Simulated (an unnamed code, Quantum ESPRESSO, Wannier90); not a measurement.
# straight Ca chain, spacing 3.90 Å: Wannier functions and conductance, part 2 of 5

Wanted: localised orbitals and the quantum conductance of this wire: straight Ca chain, spacing 3.90 Å.

Quantum ESPRESSO 7.5 and Wannier90 3.1.0; plane-wave DFT, PBE, GBRV ultrasoft pseudopotentials; cross-check by the unnamed code with PAW datasets.

So far. Step 2 (SCF with pw.x): The run needed 9 iterations to bring the estimated error under 1e-07 Ry.

## (4) Neighbour list from wannier90 -pp

Level of this step: maximally localised Wannier functions and ballistic conductance; plane-wave DFT, PBE, GBRV ultrasoft pseudopotentials (Wannier90).

The .win file sets projections and windows: states in the frozen window are kept exactly, the outer window gives room to disentangle.

wan.win reads:

```
num_wann = 9
num_bands = 20
num_iter = 200
num_print_cycles = 20
conv_tol = 1e-8
conv_window = 5
guiding_centres = true
dis_num_iter = 1500
dis_conv_tol = 1e-8
dis_win_min = -11.7561
dis_win_max = 8.2439
dis_froz_max = 0.7439
search_shells = 120
fermi_energy = -0.7561

transport = true
transport_mode = bulk
one_dim_axis = z
dist_cutoff = 19.4
dist_cutoff_mode = one_dim
tran_win_min = -4.0
tran_win_max = 2.0
tran_energy_step = 0.02

bands_plot = true
bands_num_points = 96
begin kpoint_path
G 0.0 0.0 0.0 Z 0.0 0.0 0.5
end kpoint_path

begin projections
Ca:s;p;d
end projections

begin unit_cell_cart
ang
  8.0000000000 0.0000000000 0.0000000000
  0.0000000000 8.0000000000 0.0000000000
  0.0000000000 0.0000000000 3.9000000000
end unit_cell_cart

begin atoms_frac
  Ca 0.0000000000 0.0000000000 0.0000000000
end atoms_frac

mp_grid = 1 1 10
begin kpoints
  0.0 0.0 0.0000000000
  0.0 0.0 0.1000000000
  0.0 0.0 0.2000000000
  0.0 0.0 0.3000000000
  0.0 0.0 0.4000000000
  0.0 0.0 0.5000000000
  0.0 0.0 0.6000000000
  0.0 0.0 0.7000000000
  0.0 0.0 0.8000000000
  0.0 0.0 0.9000000000
end kpoints
```

Command:

```sh
OMP_NUM_THREADS=1 wannier90.x -pp wan > wan.pp.log
```

The program printed:

```text
+---------------------------------------------------+
             |                                                   |
             |                   WANNIER90                       |
             |                                                   |
             +---------------------------------------------------+
             |                                                   |
             |        Welcome to the Maximally-Localized         |
             |        Generalized Wannier Functions code         |
             |                             |
             |                                                   |
             |                                                   |
             |  Wannier90 Developer Group:                       |
             |    Giovanni Pizzi    (EPFL)                       |
             |    Valerio Vitale    (Cambridge)                  |
             |    David Vanderbilt  (Rutgers University)         |
             |    Nicola Marzari    (EPFL)                       |
             |    Ivo Souza         (Universidad del Pais Vasco) |
             |    Arash A. Mostofi  (Imperial College London)    |
             |    Jonathan R. Yates (University of Oxford)       |
             |                                                   |
             |  For the full list of Wannier90 3.x authors,      |
             |  please check the code documentation and the      |
             |  README on the GitHub page of the code            |
             |                                                   |
             |                                                   |
             |  Please cite                                      |
             |                                                   |
             |  [ref] "Wannier90 as a community code:            |
             |        new features and applications",            |
             |        G. Pizzi et al., J. Phys. Cond. Matt. 32,  |
             |        165902 (2020).                             |
             |            |
             |                                                   |
             |  in any publications arising from the use of      |
             |  this code. For the method please cite            |
             |                                                   |
             |  [ref] "Maximally Localized Generalised Wannier   |
             |         Functions for Composite Energy Bands"     |
             |         N. Marzari and D. Vanderbilt              |
             |         Phys. Rev. B 56 12847 (1997)              |
             |                                                   |
             |  [ref] "Maximally Localized Wannier Functions     |
             |         for Entangled Energy Bands"               |
             |         I. Souza, N. Marzari and D. Vanderbilt    |
             |         Phys. Rev. B 65 035109 (2001)             |
             |                                                   |
             |                                                   |
             | Copyright (c) 1996-2020                           |
             |        The Wannier90 Developer Group and          |
             |        individual contributors                    |
             |                                                   |
             |      Release: 3.1.0        5th March    2020      |
             |                                                   |
             | This program is free software; you can            |
             | redistribute it and/or modify it under the terms  |
             | of the GNU General Public License as published by |
             | the Free Software Foundation; either version 2 of |
             | the License, or (at your option) any later version|
             |                                                   |
             | This program is distributed in the hope that it   |
             | will be useful, but WITHOUT ANY WARRANTY; without |
             | even the implied warranty of MERCHANTABILITY or   |
             | FITNESS FOR A PARTICULAR PURPOSE. See the GNU     |
             | General Public License for more details.          |
             |                                                   |
             | You should have received a copy of the GNU General|
             | Public License along with this program; if not,   |
             | write to the Free Software Foundation, Inc.,      |
             | 675 Mass Ave, Cambridge, MA 02139, USA.           |
             |                                                   |
             +---------------------------------------------------+
[date or host left out]
             +---------------------------------------------------+

 ******************************************************************************
 * -> Using CODATA 2006 constant values                                       *
 *    (                      *
 * -> Using Bohr value from CODATA                                            *
 ******************************************************************************

 Running in serial (with parallel executable)

                                    ------
                                    SYSTEM
                                    ------

                              Lattice Vectors (Ang)
                    a_1     8.000000   0.000000   0.000000
                    a_2     0.000000   8.000000   0.000000
                    a_3     0.000000   0.000000   3.900000

                   Unit Cell Volume:     249.60000  (Ang^3)

                        Reciprocal-Space Vectors (Ang^-1)
                    b_1     0.785398   0.000000   0.000000
                    b_2     0.000000   0.785398   0.000000
                    b_3     0.000000   0.000000   1.611073

 *----------------------------------------------------------------------------*
 |   Site       Fractional Coordinate          Cartesian Coordinate (Ang)     |
 +----------------------------------------------------------------------------+
 | Ca   1   0.00000   0.00000   0.00000   |    0.00000   0.00000   0.00000    |
 *----------------------------------------------------------------------------*
                                ------------
                                K-POINT GRID
                                ------------

             Grid size =  1 x  1 x 10      Total points =   10

 *---------------------------------- MAIN ------------------------------------*
 |  Number of Wannier Functions               :                 9             |
 |  Number of Objective Wannier Functions     :                 9             |
[...]
|  Write on-site energies <0n|H|0n> to file  :                 F             |
 |  Use guiding centre to control phases      :                 T             |
 |  Use phases for initial projections        :                 F             |
 |  Iterations before starting guiding centres:                 0             |
 |  Iterations between using guiding centres  :                 1             |
 *----------------------------------------------------------------------------*
 *------------------------------- DISENTANGLE --------------------------------*
 |  Using band disentanglement                :                 T             |
 |  Total number of iterations                :              1500             |
 |  Mixing ratio                              :             0.500             |
 |  Convergence tolerence                     :         1.000E-08             |
 |  Convergence window                        :                 3             |
 *----------------------------------------------------------------------------*
 *-------------------------------- PLOTTING ----------------------------------*
 |  Plotting interpolated bandstructure       :                 T             |
 |   Number of K-path sections                :                 1             |
 |   Divisions along first K-path section     :                96             |
 |   Output format                            :           gnuplot             |
 |   Output mode                              :               s-k             |
 *----------------------------------------------------------------------------*
 |   K-space path sections:                                                   |
 |    From: G       0.000  0.000  0.000     To: Z       0.000  0.000  0.500   |
 *----------------------------------------------------------------------------*
 *------------------------------- TRANSPORT ----------------------------------*
 |  Transport mode                            :              bulk             |
 |   Hamiltonian from external files          :                 F             |
 |   System extended in                       :                 z             |
 |   Centre of the unit cell to which WF are translated (fract. coords):      |
 |                                       0.000000,    0.000000,    0.000000   |
 |  Fermi energy (eV)                         :            -0.756             |
 *----------------------------------------------------------------------------*

 *---------------------------------- K-MESH ----------------------------------*
 +----------------------------------------------------------------------------+
 |                    Distance to Nearest-Neighbour Shells                    |
 |                    ------------------------------------                    |
 |          Shell             Distance (Ang^-1)          Multiplicity         |
 |          -----             -----------------          ------------         |
 |             1                   0.161107                      2            |
 |             2                   0.322215                      2            |
 |             3                   0.483322                      2            |
 |             4                   0.644429                      2            |
 |             5                   0.785398                      4            |
 |             6                   0.801752                      8            |
 |             7                   0.805537                      2            |
 |             8                   0.848924                      8            |
 |             9                   0.922199                      8            |
 |            10                   0.966644                      2            |
 |            11                   1.015943                      8            |
 |            12                   1.110721                      4            |
 |            13                   1.122344                      8            |
 |            14                   1.125051                      8            |
 |            15                   1.127751                      2            |
 |            16                   1.156513                      8            |
[...]
|           113                   2.841729                      8            |
 |           114                   2.849212                      8            |
 |           115                   2.850066                     16            |
 |           116                   2.854332                      8            |
 |           117                   2.858591                     16            |
 |           118                   2.872743                     16            |
 |           119                   2.875918                     16            |
 |           120                   2.882257                      8            |
 +----------------------------------------------------------------------------+
 | The b-vectors are chosen automatically                                     |
 | The following shells are used:   1,  5                                     |
 +----------------------------------------------------------------------------+
 |                        Shell   # Nearest-Neighbours                        |
 |                        -----   --------------------                        |
 |                          1               2                                 |
 |                          5               4                                 |
 +----------------------------------------------------------------------------+
 | Completeness relation is fully satisfied [Eq. (B1), PRB 56, 12847 (1997)]  |
 +----------------------------------------------------------------------------+
 |                  b_k Vectors (Ang^-1) and Weights (Ang^2)                  |
 |                  ----------------------------------------                  |
 |            No.         b_k(x)      b_k(y)      b_k(z)        w_b           |
 |            ---        --------------------------------     --------        |
 |             1         0.000000    0.000000    0.161107    19.263690        |
 |             2         0.000000    0.000000   -0.161107    19.263690        |
 |             3         0.785398    0.000000    0.000000     0.810569        |
 |             4         0.000000    0.785398    0.000000     0.810569        |
 |             5         0.000000   -0.785398    0.000000     0.810569        |
 |             6        -0.785398    0.000000    0.000000     0.810569        |
 +----------------------------------------------------------------------------+
 |                           b_k Directions (Ang^-1)                          |
 |                           -----------------------                          |
 |            No.           x           y           z                         |
 |            ---        --------------------------------                     |
 |             1         0.000000    0.000000    0.161107                     |
 |             2         0.785398    0.000000    0.000000                     |
 |             3         0.000000    0.785398    0.000000                     |
 +----------------------------------------------------------------------------+

 *============================================================================*

 Starting a new Wannier90 calculation ...

 Exiting... wan.nnkp written.
```

## (5) Overlaps and projections

pw2wannier90.x computes the overlaps between neighbouring k-points and the projections.

wan.p2w.in reads:

```
&inputpp
  prefix = 'nscf'
  outdir = './out'
  seedname = 'wan'
  write_mmn = .true.
  write_amn = .true.
  write_unk = .false.
/
```

Command:

```sh
OMP_NUM_THREADS=1 mpirun -n 2 pw2wannier90.x -in wan.p2w.in > wan.p2w.out
```

The program printed:

```text
[banner, memory and clock lines left out]
Program PW2WANNIER v.7.5 starts

          URL

     Reading nscf_save data

     ./out/nscf.save/

     IMPORTANT: XC functional enforced from input :
     Exchange-correlation= PBE
                           (   1   4   3   4   0   0   0)
     Any further DFT definition will be discarded
     Please, verify this is what you really want

     Reading collected, re-writing distributed wavefunctions

      Spin CASE ( default = unpolarized )

  Wannier mode is: standalone

  -----------------
  *** Reading nnkp
  -----------------

  Checking info from wannier.nnkp file

  - Real lattice is ok
  - Reciprocal lattice is ok
  - K-points are ok
  - Number of wannier functions is ok (  9)
  - All guiding functions are given

  Projections:
    0.000000    0.000000    0.000000  0  1  1    1.000000
    0.000000    0.000000    0.000000  1  1  1    1.000000
    0.000000    0.000000    0.000000  1  2  1    1.000000
    0.000000    0.000000    0.000000  1  3  1    1.000000
    0.000000    0.000000    0.000000  2  1  1    1.000000
    0.000000    0.000000    0.000000  2  2  1    1.000000
    0.000000    0.000000    0.000000  2  3  1    1.000000
    0.000000    0.000000    0.000000  2  4  1    1.000000
    0.000000    0.000000    0.000000  2  5  1    1.000000

  Reading data about k-point neighbours

  All neighbours are found

  Opening pp-files

  *** Compute  A projections

  Number of local k points =       10
       1       2       3       4       5       6       7       8       9      10
  AMN calculated

  ---------------
  *** Compute  M
  ---------------

  Number of local k points =       10
       1       2       3       4       5       6       7       8       9      10
  MMN calculated

  *** Orbital terms are not computed

  *** SHC terms are not computed

  ----------------
  *** Write bands
  ----------------

  *** Plot info is not printed

  *** Parity info is not printed

  ------------
  *** Stop pp
  ------------

     Internal routines:
```

(Continued in part 3 of 5.)

[Logs are printed without paths, hosts, clocks, repeated set-up lines and the standing remarks that a program may print on its own settings, such as how far it seeks lower states.]

[Hosts, paths, dates, database ids (printed as entryN), source tags and the programs' standing remarks are cut or masked in the printed files.]

[Maps of the electrostatic potential energy from the unnamed code leave out the sawtooth potential of an applied field or a dipole correction, so their vacuum need not be flat; planar profiles and work functions include it.]
